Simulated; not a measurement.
# Changing one interface of NiSi2/Si/NiSi2, part 6 of 7

The clean NiSi2/Si/NiSi2 junction against two with a changed interface. Both electrodes are NiSi2 fluorite(111) turned by 180 degrees (type B); the barrier is Si diamond(111) (whole bilayers). In the first transport cell, after relaxation, the nearest pair of electrode and barrier is Si–Si at 2.37 Å, along the normal, at the lower face and Si–Si at 2.37 Å, along the normal, at the upper one. Added layers are forced onto the same net, whatever their own spacing. All share a net of side 3.854 Å, which strains the lower electrode by +0.4 % and the barrier by -0.4 %, against typed lattice constants near PBE's. The first steps treat the bulk electrodes alone.

PBE DFT, plane waves, PAW files (the session's first sound run).

So far, transmission at the Fermi level (a spin, zone mean): step 4 (T(E) of the junction, inserted clean, atomic planes in the barrier 6) 0.106; step 5 (conductance on a fine mesh, inserted clean, atomic planes in the barrier 6) 0.0975; step 7 (the open system: T(E), inserted 1 monolayer of La at the left face, gap between …) 0.0882.

## Step 8: Conductance on a fine mesh, inserted 1 monolayer of La at the left face, gap between the electrodes 14.87 Å

Level of this step: PBE DFT, plane waves, PAW files; ballistic transmission by layer matching between semi-infinite leads.

The conductance of the changed junction, on the mesh and energies of the first conductance run.

input.yaml reads:

```yaml
crystal:
  lattice:
    - [3.854, 0.0, 0.0]
    - [-1.927, 3.3376619062, 0.0]
    - [0.0, 0.0, 79.4826414886]
  atoms:
    - { symbol: Si, position: [0.0, 0.0, 0.0880695441] }
    - { symbol: Si, position: [0.33333333, 0.66666667, 0.1077709297] }
    - { symbol: Ni, position: [0.0, 0.0, 0.1177646153] }
    - { symbol: Si, position: [0.66666667, 0.33333333, 0.1277583009] }
    - { symbol: Si, position: [0.0, 0.0, 0.1474596865] }
    - { symbol: Ni, position: [0.66666667, 0.33333333, 0.1574533721] }
    - { symbol: Si, position: [0.33333333, 0.66666667, 0.1674470577] }
    - { symbol: Si, position: [0.66666667, 0.33333333, 0.1871484432] }
    - { symbol: Ni, position: [0.33333333, 0.66666667, 0.1971421288] }
    - { symbol: Si, position: [0.0, 0.0, 0.2071358144] }
    - { symbol: Si, position: [0.33333333, 0.66666667, 0.2268372] }
    - { symbol: Ni, position: [0.0, 0.0, 0.2368308856] }
    - { symbol: Si, position: [0.66666667, 0.33333333, 0.2468245712] }
    - { symbol: Si, position: [0.0, 0.0, 0.2665259568] }
    - { symbol: Ni, position: [0.66666667, 0.33333333, 0.2765196424] }
    - { symbol: Si, position: [0.33333333, 0.66666667, 0.286513328] }
    - { symbol: Si, position: [0.66666667, 0.33333333, 0.3062147136] }
    - { symbol: Ni, position: [0.33333333, 0.66666667, 0.3162083992] }
    - { symbol: Si, position: [0.0, 0.0, 0.3262020848] }
    - { symbol: Si, position: [0.33333333, 0.66666667, 0.3459034704] }
    - { symbol: Ni, position: [0.0, 0.0, 0.3558971559] }
    - { symbol: Si, position: [0.66666667, 0.33333333, 0.3658908415] }
    - { symbol: Si, position: [0.0, 0.0, 0.3855922271] }
    - { symbol: Ni, position: [0.66666667, 0.33333333, 0.3955859127] }
    - { symbol: Si, position: [0.33333333, 0.66666667, 0.4062246482] }
    - { symbol: La, position: [0.66666667, 0.33333333, 0.4344592567] }
    - { symbol: Si, position: [0.66666667, 0.33333333, 0.4736318541] }
    - { symbol: Si, position: [0.0, 0.0, 0.4836595237] }
    - { symbol: Si, position: [0.0, 0.0, 0.5136635937] }
    - { symbol: Si, position: [0.33333333, 0.66666667, 0.5235781177] }
    - { symbol: Si, position: [0.33333333, 0.66666667, 0.5534990572] }
    - { symbol: Si, position: [0.66666667, 0.33333333, 0.5634102722] }
    - { symbol: Si, position: [0.66666667, 0.33333333, 0.5933068867] }
    - { symbol: Ni, position: [0.33333333, 0.66666667, 0.6044140873] }
    - { symbol: Si, position: [0.0, 0.0, 0.6144077729] }
    - { symbol: Si, position: [0.33333333, 0.66666667, 0.6341091585] }
    - { symbol: Ni, position: [0.0, 0.0, 0.6441028441] }
    - { symbol: Si, position: [0.66666667, 0.33333333, 0.6540965296] }
    - { symbol: Si, position: [0.0, 0.0, 0.6737979152] }
    - { symbol: Ni, position: [0.66666667, 0.33333333, 0.6837916008] }
    - { symbol: Si, position: [0.33333333, 0.66666667, 0.6937852864] }
    - { symbol: Si, position: [0.66666667, 0.33333333, 0.713486672] }
    - { symbol: Ni, position: [0.33333333, 0.66666667, 0.7234803576] }
    - { symbol: Si, position: [0.0, 0.0, 0.7334740432] }
    - { symbol: Si, position: [0.33333333, 0.66666667, 0.7531754288] }
    - { symbol: Ni, position: [0.0, 0.0, 0.7631691144] }
    - { symbol: Si, position: [0.66666667, 0.33333333, 0.7731628] }
    - { symbol: Si, position: [0.0, 0.0, 0.7928641856] }
    - { symbol: Ni, position: [0.66666667, 0.33333333, 0.8028578712] }
    - { symbol: Si, position: [0.33333333, 0.66666667, 0.8128515568] }
    - { symbol: Si, position: [0.66666667, 0.33333333, 0.8325529423] }
    - { symbol: Ni, position: [0.33333333, 0.66666667, 0.8425466279] }
    - { symbol: Si, position: [0.0, 0.0, 0.8525403135] }
    - { symbol: Si, position: [0.33333333, 0.66666667, 0.8722416991] }
    - { symbol: Ni, position: [0.0, 0.0, 0.8822353847] }
    - { symbol: Si, position: [0.66666667, 0.33333333, 0.8922290703] }
    - { symbol: Si, position: [0.0, 0.0, 0.9119304559] }
kpoints:
  mp_grid: { grid: [8, 8, 1] }
scf:
  occupations: { method: fermi_dirac, width: 0.1 }
  max_iter: 150
hamiltonian:
  xc: pbe
output:
  transmission:
    kmesh: [24, 24]
    e_range: [-0.26, 0.27]
    de: 0.0375
    leads: [[10, 13], [43, 46]]
```

On the command line:

```sh
$ dft run input.yaml --threads 8 --pin off --max-ram 24576MiB --backend cpu --events-out ev --progress --plain --runs-dir out
```

Numbers of over 12 decimals in the logs are rounded to 6 here.

Log:

```text
[...]
Crystal: 57 atoms, lattice volume = 1022.413 Å³
Basis set: ecut = 420 eV, 20017 PW (Γ)
Bands: 287, of which v1, the nominal top of the filled ones, is band 230 counted from 1 (229 counted from 0)
Symmetry: 6 space group operations
[...]
k-points: 10 of 64 (time reversal used)
[...]
SCF iter   1: F=—  HF=-125132.823122 eV  |F-HF|=—  |Δ(HF+E_count)|=         —  Δρ=1.46e-2  dr2=8.17e1  ethr=1.77e-3  ⟨swp⟩=8.5  Hψ=14333  notcnv=0  defer=48
[...]
SCF iter  13: F=-125132.249399 eV  HF=-125132.249399 eV  |F-HF|=1.23e-8  |Δ(HF+E_count)|=   7.39e-9  Δρ=8.82e-7  dr2=1.99e-8  ethr=2.18e-11  ⟨swp⟩=19.2  Hψ=11174  notcnv=0
SCF 1 converged in 13 iterations: F = -125132.249399 eV  dr2 = 1.99e-8
[...]
transmission: 368 of 3660 steps passed
transmission: 736 of 3660 steps passed
[...]
transmission: 3660 of 3660 steps passed
SCF converged after 13 iterations
Free energy (F): -125132.249399 eV
[...]
Internal energy: -125131.652636 eV  (E = F + TS)
E sigma→0 (E₀):  -125131.951018 eV
Entropy (-TS):   -0.596763 eV (-10.470 meV/atom)
Fermi energy:    8.574884 eV
[...]
--- Band table (eV; the first three rows and the last of 10) ---
  k-point 0: bands = [... 226 lower, 9.6036, 9.6060, 9.6131, 9.8158, 9.8158, 9.8210, 9.8770, 9.8824, ... 53 higher]
  k-point 1: bands = [... 226 lower, 9.2091, 9.2549, 9.3206, 9.3440, 9.4159, 9.4405, 9.4528, 9.5033, ... 53 higher]
  k-point 2: bands = [... 226 lower, 8.3970, 8.4803, 8.5040, 8.6068, 8.6072, 8.7234, 8.7401, 8.8091, ... 53 higher]
  k-point 9: bands = [... 226 lower, 7.2798, 7.3458, 7.6928, 8.0090, 8.0116, 8.1829, 8.7917, 8.9864, ... 53 higher]
--- Transmission ---
  basis      : 121 plane waves across, 60 finite elements along
  points     : 61, standing for a mesh of 24 x 24
[...]
filled         : 14.0 meV under the level at which it is neutral
    channels       : 1.039931e0 a spin
[...]
slowest decay  : 0.0261 /Å at (0.2083, 0.1667)
[...]
filled         : 18.2 meV under the level at which it is neutral
    channels       : 1.019097e0 a spin
[...]
slowest decay  : 0.0187 /Å at (0.3333, 0.1667)
  junction   : crystal 0 to crystal 1, 20.40 to 59.08 Å
    transmission   : 8.410035e-2 a spin
[...]
resistance     : 2.1353e-2 Ω µm² beyond half of each lead's own
```

It took 4.6 min on 8 threads of Arm Neoverse V2, shared host; peak memory 9.9 GiB.

This step gave:

```
transmission at the Fermi level (a spin, zone mean) : 0.08410
channels of the lower lead                          : 1.040
channels of the upper lead                          : 1.019
junction conductance                                : 4.36e13 S/m²
error estimates by source, in the log's order       : 1.3, 11.7, 11.2, 25.8, 5 %
resistance-area product beyond the leads            : 0.02135 Ω um²
```

One spin. The transmission, zone mean by energy, zero at the Fermi level:

| energy (eV) | transmission, zone mean |
| --- | --- |
| -0.260 | 0.133 |
| -0.223 | 0.117 |
| -0.185 | 0.125 |
| -0.147 | 0.133 |
| -0.110 | 0.0989 |
| -0.072 | 0.0766 |
| -0.035 | 0.0751 |
| 0.003 | 0.0841 |
| 0.040 | 0.0558 |
| 0.077 | 0.0559 |
| 0.115 | 0.0575 |
| 0.152 | 0.0400 |
| 0.190 | 0.0354 |
| 0.228 | 0.0440 |
| 0.265 | 0.0382 |

One spin. Open channels, zone mean against energy, zero at the Fermi level:

| energy (eV) | lower lead | upper lead |
| --- | --- | --- |
| -0.260 | 0.842 | 0.842 |
| -0.223 | 0.873 | 0.873 |
| -0.185 | 0.915 | 0.894 |
| -0.147 | 0.967 | 0.936 |
| -0.110 | 1.01 | 0.988 |
| -0.072 | 1.01 | 1.01 |
| -0.035 | 1.03 | 1.03 |
| 0.003 | 1.04 | 1.02 |
| 0.040 | 1.06 | 1.06 |
| 0.077 | 1.08 | 1.08 |
| 0.115 | 1.13 | 1.13 |
| 0.152 | 1.12 | 1.14 |
| 0.190 | 1.16 | 1.16 |
| 0.228 | 1.24 | 1.24 |
| 0.265 | 1.28 | 1.28 |

Transmission over k1 and k2. At 0.0025 eV from the Fermi level; zeros and values more than six decades under the largest are shown at that floor.

log10 of the mean of each cell; the least values stand at a floor. Values, 12 rows by 16 columns:
```
-3.2 -3.0 -2.8 -2.8 -6.0 -6.0 -2.7 -2.8 -3.1 -3.3 -3.7 -4.6 -6.0 -6.0 -4.1 -3.6
-3.2 -2.8 -2.7 -1.4 -1.0 -2.7 -1.0 -1.4 -2.5 -2.9 -3.3 -4.9 -6.0 -6.0 -6.0 -4.6
-6.0 -2.9 -0.9 -1.3 -1.0 -0.9 -1.2 -0.9 -1.2 -1.2 -1.1 -6.0 -6.0 -6.0 -6.0 -6.0
-6.0 -6.0 -2.7 -1.5 -0.6 -0.4 -0.1 -0.3 -0.5 -0.7 -2.2 -4.5 -6.0 -6.0 -4.5 -4.5
-3.1 -2.7 -0.9 -1.4 -0.4 -0.2 -0.7 -0.7 -0.8 -0.2 -0.4 -1.1 -1.0 -1.9 -3.1 -3.4
-3.4 -2.9 -2.0 -1.3 -0.8 -0.4 -0.8 -0.7 -0.7 -0.7 -0.5 -0.6 -1.1 -1.9 -2.8 -3.2
-3.4 -3.2 -2.9 -1.4 -1.1 -0.6 -0.2 -0.5 -0.7 -0.9 -0.4 -0.2 -0.8 -1.2 -1.6 -2.9
-3.6 -3.7 -3.4 -2.8 -1.1 -2.3 -0.7 -0.4 -0.5 -0.3 -0.5 -0.2 -1.0 -2.2 -1.1 -3.0
-6.0 -6.0 -6.0 -6.0 -6.0 -6.0 -1.0 -1.0 -0.7 -0.3 -0.4 -0.7 -1.0 -1.3 -1.1 -6.0
-6.0 -6.0 -6.0 -6.0 -6.0 -6.0 -1.9 -1.5 -1.5 -1.2 -2.1 -1.5 -1.2 -1.5 -1.6 -2.9
-3.3 -4.1 -6.0 -6.0 -6.0 -4.3 -3.2 -2.9 -2.8 -1.6 -1.1 -6.0 -1.0 -1.9 -2.7 -2.9
-3.5 -3.4 -3.6 -6.0 -6.0 -4.6 -3.3 -3.4 -3.3 -3.0 -3.3 -6.0 -6.0 -3.6 -3.0 -3.2
```
Columns: k1 (b1) from -0.5 to 0.458; rows upwards: k2 (b2) from -0.5 to 0.458.

G = 4.4e13 S/m² (1/G = 0.0230 Ω µm²), 0.82 times the clean junction, a change inside the error estimates. The largest error estimate is 26 %, from the leads' potential steps. In the worse lead the potential repeats within 13 meV, which the program lets pass, though it still puts 26 % of error on the junction's conductance through them.

## Step 9: Relaxation, 15 atoms, inserted 1 monolayer of Ta at the left face

This step: PBE DFT, plane waves, PAW files.

System of this step: NiSi2/1 monolayer of Ta/Si/NiSi2. The cell holds 15 atoms: 12 Si, 2 Ni and 1 Ta. Cell: a = 3.854 Å, b = 3.854 Å, c = 36.304 Å, α = 90.0°, β = 90.0°, γ = 120.0°. Vacuum lies along c.

The new interface needs a relaxation of its own, since bond lengths at the faces set the dipole and the overlap. A short slab in vacuum serves: only the barrier and the layers next to it are taken over, and later cells can add or drop layers in the barrier's middle. The dipole correction removes the field that unlike faces would set up across the vacuum.

input.yaml reads:

```yaml
crystal:
  lattice:
    - [3.854, 0.0, 0.0]
    - [-1.927, 3.3376619062, 0.0]
    - [0.0, 0.0, 36.3039332232]
  atoms:
    - { symbol: Si, position: [0.66666667, 0.33333333, 0.220361798] }
    - { symbol: Si, position: [0.0, 0.0, 0.2634256699] }
    - { symbol: Ni, position: [0.66666667, 0.33333333, 0.2849576058] }
    - { symbol: Si, position: [0.33333333, 0.66666667, 0.3064895418] }
    - { symbol: Ta, position: [0.66666667, 0.33333333, 0.3559828356] }
    - { symbol: Si, position: [0.66666667, 0.33333333, 0.4347621783] }
    - { symbol: Si, position: [0.0, 0.0, 0.4565644694] }
    - { symbol: Si, position: [0.0, 0.0, 0.5219713426] }
    - { symbol: Si, position: [0.33333333, 0.66666667, 0.5437736337] }
    - { symbol: Si, position: [0.33333333, 0.66666667, 0.6091805069] }
    - { symbol: Si, position: [0.66666667, 0.33333333, 0.630982798] }
    - { symbol: Si, position: [0.66666667, 0.33333333, 0.6935104582] }
    - { symbol: Ni, position: [0.33333333, 0.66666667, 0.7150423942] }
    - { symbol: Si, position: [0.0, 0.0, 0.7365743301] }
    - { symbol: Si, position: [0.33333333, 0.66666667, 0.779638202] }
kpoints:
  mp_grid: { grid: [8, 8, 1] }
scf:
  occupations: { method: fermi_dirac, width: 0.1 }
  max_iter: 150
hamiltonian:
  xc: pbe
efield:
  axis: 3
  dipole_correction: true
relax:
  f_tol: 0.04
  max_steps: 60
output:
  forces: true
```

Log:

```text
[...]
Crystal: 15 atoms, lattice volume = 466.990 Å³
Basis set: ecut = 420 eV, 9169 PW (Γ), exchange–correlation on 54×54×486 points (8 copies of the dense FFT grid, shifted against one another)
Bands: 64, of which v1, the nominal top of the filled ones, is band 49 counted from 1 (48 counted from 0)
Symmetry: 6 space group operations
[...]
- { symbol: Si, position: [0.333333, 0.666667, 0.540702] }
    - { symbol: Si, position: [0.333333, 0.666667, 0.606056] }
    - { symbol: Si, position: [0.666667, 0.333333, 0.627855] }
    - { symbol: Si, position: [0.666667, 0.333333, 0.693207] }
    - { symbol: Ni, position: [0.333333, 0.666667, 0.717570] }
[...]
- { symbol: Si, position: [0.333333, 0.666667, 0.780847] }
[key lines of the parts left out:]
SCF converged after 4 iterations
Free energy (F): -29238.226252 eV
Fermi energy:    2.634640 eV
Dipole field:    D = -0.005452 V/Å  (p = -0.014071 e·Å, saw-weighted, corrected)
Work function:   Φ+ = 5.3625 eV   Φ− = 5.1646 eV
```

It took 19 s on 8 threads; peak memory 1.5 GiB; 2.4 min of CPU time.

The steps of the relaxation:

| step | energy less that of the first step (eV) | largest force component (eV/Å) |
| --- | --- | --- |
| 1 | 0.0000 | 2.0918 |
| 2 | -0.4789 | 1.2189 |
| 3 | -0.6974 | 0.3768 |
| 4 | -0.7381 | 0.3060 |
| 5 | -0.7413 | 0.1686 |
| 6 | -0.7435 | 0.0220 |
| 7 | -0.7435 | 0.0222 |

The run keeps the 6 symmetry operations that it works with, so distortions that break them were not tested.

The atoms that moved most (Å):

| atom | dx | dy | dz | length |
| --- | --- | --- | --- | --- |
| Si4 | 0.000 | 0.000 | 0.467 | 0.467 |
| Si2 | 0.000 | 0.000 | -0.255 | 0.255 |
| Si6 | 0.000 | 0.000 | -0.150 | 0.150 |
| Ni3 | 0.000 | 0.000 | 0.130 | 0.130 |
| Si1 | 0.000 | 0.000 | 0.130 | 0.130 |
| Si7 | 0.000 | 0.000 | -0.118 | 0.118 |
| Si8 | 0.000 | 0.000 | -0.116 | 0.116 |
| Si11 | 0.000 | 0.000 | -0.114 | 0.114 |

Final coordinates:

```cif
data_structure
_symmetry_space_group_name_H-M 'P 1'
_symmetry_Int_Tables_number 1
_cell_length_a 3.8540
_cell_length_b 3.8540
_cell_length_c 36.3039
_cell_angle_alpha 90.000
_cell_angle_beta 90.000
_cell_angle_gamma 120.000
_cell_volume 466.99
loop_
_atom_site_label
_atom_site_type_symbol
_atom_site_fract_x
_atom_site_fract_y
_atom_site_fract_z
_atom_site_occupancy
Si1 Si 0.66667 0.33333 0.22394 1
Si2 Si 0.00000 0.00000 0.25640 1
Ni3 Ni 0.66667 0.33333 0.28854 1
Si4 Si 0.33333 0.66667 0.31935 1
Ta5 Ta 0.66667 0.33333 0.35787 1
Si6 Si 0.66667 0.33333 0.43064 1
Si7 Si 0.00000 0.00000 0.45332 1
Si8 Si 0.00000 0.00000 0.51878 1
Si9 Si 0.33333 0.66667 0.54070 1
Si10 Si 0.33333 0.66667 0.60606 1
Si11 Si 0.66667 0.33333 0.62785 1
Si12 Si 0.66667 0.33333 0.69321 1
Ni13 Ni 0.33333 0.66667 0.71757 1
Si14 Si 0.00000 0.00000 0.73814 1
Si15 Si 0.33333 0.66667 0.78085 1
```

The largest force component on a free atom ends at 0.022 eV/Å. The work functions of the outer faces are 5.16 and 5.36 eV.

## Step 10: The open system: T(E), inserted 1 monolayer of Ta at the left face, gap between the electrodes 13.57 Å

This step: PBE DFT, plane waves, PAW files; ballistic transmission by layer matching between semi-infinite leads.

System of this step: NiSi2/1 monolayer of Ta/Si/NiSi2. The cell holds 57 atoms: 40 Si, 16 Ni and 1 Ta. Its edges and angles: a = 3.854 Å, b = 3.854 Å, c = 78.460 Å, α = 90.0°, β = 90.0°, γ = 120.0°. Regions: left electrode, 25 atoms (17 Si and 8 Ni); barrier, 7 atoms (1 Ta and 6 Si); right electrode, 25 atoms (17 Si and 8 Ni). Vacuum lies along c.

A wide window again for the changed junction, to set beside the clean one.

input.yaml reads:

```yaml
crystal:
  lattice:
    - [3.854, 0.0, 0.0]
    - [-1.927, 3.3376619062, 0.0]
    - [0.0, 0.0, 78.459808807]
  atoms:
    - { symbol: Si, position: [0.0, 0.0, 0.089217653] }
    - { symbol: Si, position: [0.33333333, 0.66666667, 0.1091758736] }
    - { symbol: Ni, position: [0.0, 0.0, 0.1192998408] }
    - { symbol: Si, position: [0.66666667, 0.33333333, 0.1294238079] }
    - { symbol: Si, position: [0.0, 0.0, 0.1493820285] }
    - { symbol: Ni, position: [0.66666667, 0.33333333, 0.1595059957] }
    - { symbol: Si, position: [0.33333333, 0.66666667, 0.1696299628] }
    - { symbol: Si, position: [0.66666667, 0.33333333, 0.1895881834] }
    - { symbol: Ni, position: [0.33333333, 0.66666667, 0.1997121506] }
    - { symbol: Si, position: [0.0, 0.0, 0.2098361177] }
    - { symbol: Si, position: [0.33333333, 0.66666667, 0.2297943383] }
    - { symbol: Ni, position: [0.0, 0.0, 0.2399183055] }
    - { symbol: Si, position: [0.66666667, 0.33333333, 0.2500422726] }
    - { symbol: Si, position: [0.0, 0.0, 0.2700004932] }
    - { symbol: Ni, position: [0.66666667, 0.33333333, 0.2801244603] }
    - { symbol: Si, position: [0.33333333, 0.66666667, 0.2902484275] }
    - { symbol: Si, position: [0.66666667, 0.33333333, 0.3102066481] }
    - { symbol: Ni, position: [0.33333333, 0.66666667, 0.3203306152] }
    - { symbol: Si, position: [0.0, 0.0, 0.3304545824] }
    - { symbol: Si, position: [0.33333333, 0.66666667, 0.350412803] }
    - { symbol: Ni, position: [0.0, 0.0, 0.3605367701] }
    - { symbol: Si, position: [0.66666667, 0.33333333, 0.3706607373] }
    - { symbol: Si, position: [0.0, 0.0, 0.3906189579] }
    - { symbol: Ni, position: [0.66666667, 0.33333333, 0.400742925] }
    - { symbol: Si, position: [0.33333333, 0.66666667, 0.4149986304] }
    - { symbol: Ta, position: [0.66666667, 0.33333333, 0.432821405] }
    - { symbol: Si, position: [0.66666667, 0.33333333, 0.466494377] }
    - { symbol: Si, position: [0.0, 0.0, 0.4769849112] }
    - { symbol: Si, position: [0.0, 0.0, 0.5072753533] }
    - { symbol: Si, position: [0.33333333, 0.66666667, 0.5174190002] }
    - { symbol: Si, position: [0.33333333, 0.66666667, 0.5476589091] }
    - { symbol: Si, position: [0.66666667, 0.33333333, 0.5577453215] }
    - { symbol: Si, position: [0.66666667, 0.33333333, 0.5879842255] }
    - { symbol: Ni, position: [0.33333333, 0.66666667, 0.599257075] }
    - { symbol: Si, position: [0.0, 0.0, 0.6093810421] }
    - { symbol: Si, position: [0.33333333, 0.66666667, 0.6293392627] }
    - { symbol: Ni, position: [0.0, 0.0, 0.6394632299] }
    - { symbol: Si, position: [0.66666667, 0.33333333, 0.649587197] }
    - { symbol: Si, position: [0.0, 0.0, 0.6695454176] }
    - { symbol: Ni, position: [0.66666667, 0.33333333, 0.6796693848] }
    - { symbol: Si, position: [0.33333333, 0.66666667, 0.6897933519] }
    - { symbol: Si, position: [0.66666667, 0.33333333, 0.7097515725] }
    - { symbol: Ni, position: [0.33333333, 0.66666667, 0.7198755397] }
    - { symbol: Si, position: [0.0, 0.0, 0.7299995068] }
    - { symbol: Si, position: [0.33333333, 0.66666667, 0.7499577274] }
    - { symbol: Ni, position: [0.0, 0.0, 0.7600816945] }
    - { symbol: Si, position: [0.66666667, 0.33333333, 0.7702056617] }
    - { symbol: Si, position: [0.0, 0.0, 0.7901638823] }
    - { symbol: Ni, position: [0.66666667, 0.33333333, 0.8002878494] }
    - { symbol: Si, position: [0.33333333, 0.66666667, 0.8104118166] }
    - { symbol: Si, position: [0.66666667, 0.33333333, 0.8303700372] }
    - { symbol: Ni, position: [0.33333333, 0.66666667, 0.8404940043] }
    - { symbol: Si, position: [0.0, 0.0, 0.8506179715] }
    - { symbol: Si, position: [0.33333333, 0.66666667, 0.8705761921] }
    - { symbol: Ni, position: [0.0, 0.0, 0.8807001592] }
    - { symbol: Si, position: [0.66666667, 0.33333333, 0.8908241264] }
    - { symbol: Si, position: [0.0, 0.0, 0.910782347] }
kpoints:
  mp_grid: { grid: [8, 8, 1] }
scf:
  occupations: { method: fermi_dirac, width: 0.1 }
  max_iter: 150
hamiltonian:
  xc: pbe
output:
  transmission:
    kmesh: [12, 12]
    e_range: [-2.5, 2.5]
    de: 0.1
    leads: [[10, 13], [43, 46]]
  dos: { projected: true, e_range: [-6, 5], de: 0.05 }
  write_potential: true
  write_density: true
  volumetric_format: npy
```

Log:

```text
[...]
Crystal: 57 atoms, lattice volume = 1009.256 Å³
Basis set: ecut = 420 eV, 19799 PW (Γ)
Bands: 288, of which v1, the nominal top of the filled ones, is band 231 counted from 1 (230 counted from 0)
Symmetry: 6 space group operations
[...]
k-points: 10 of 64 (time reversal used)
[...]
--- Transmission ---
  basis      : 121 plane waves across, 73 finite elements along
  points     : 19, standing for a mesh of 12 x 12
[...]
channels       : 1.076389e0 a spin
[...]
slowest decay  : 0.0305 /Å at (0.3333, 0.1667)
[...]
channels       : 1.076389e0 a spin
[...]
slowest decay  : 0.0252 /Å at (0.3333, 0.1667)
  junction   : crystal 0 to crystal 1, 20.40 to 58.06 Å
    transmission   : 3.232061e-2 a spin
[...]
[key lines of the parts left out:]
SCF converged after 12 iterations
Free energy (F): -128812.368537 eV
Fermi energy:    8.599035 eV
```

Wall time 3.9 min (8 threads); peak memory 10 GiB.

At the Fermi level the transmission is 0.032, as a zone mean for one spin on this coarse mesh. In the worse lead the potential repeats within 10 meV, which the program lets pass.

[end of part 6 of 7]

[Logs are printed without paths, hosts, clocks, repeated set-up lines and the standing remarks that a program may print on its own settings, such as how far it seeks lower states.]

[Hosts, paths, dates, database ids (printed as entryN), source tags and the programs' standing remarks are cut or masked in the printed files.]
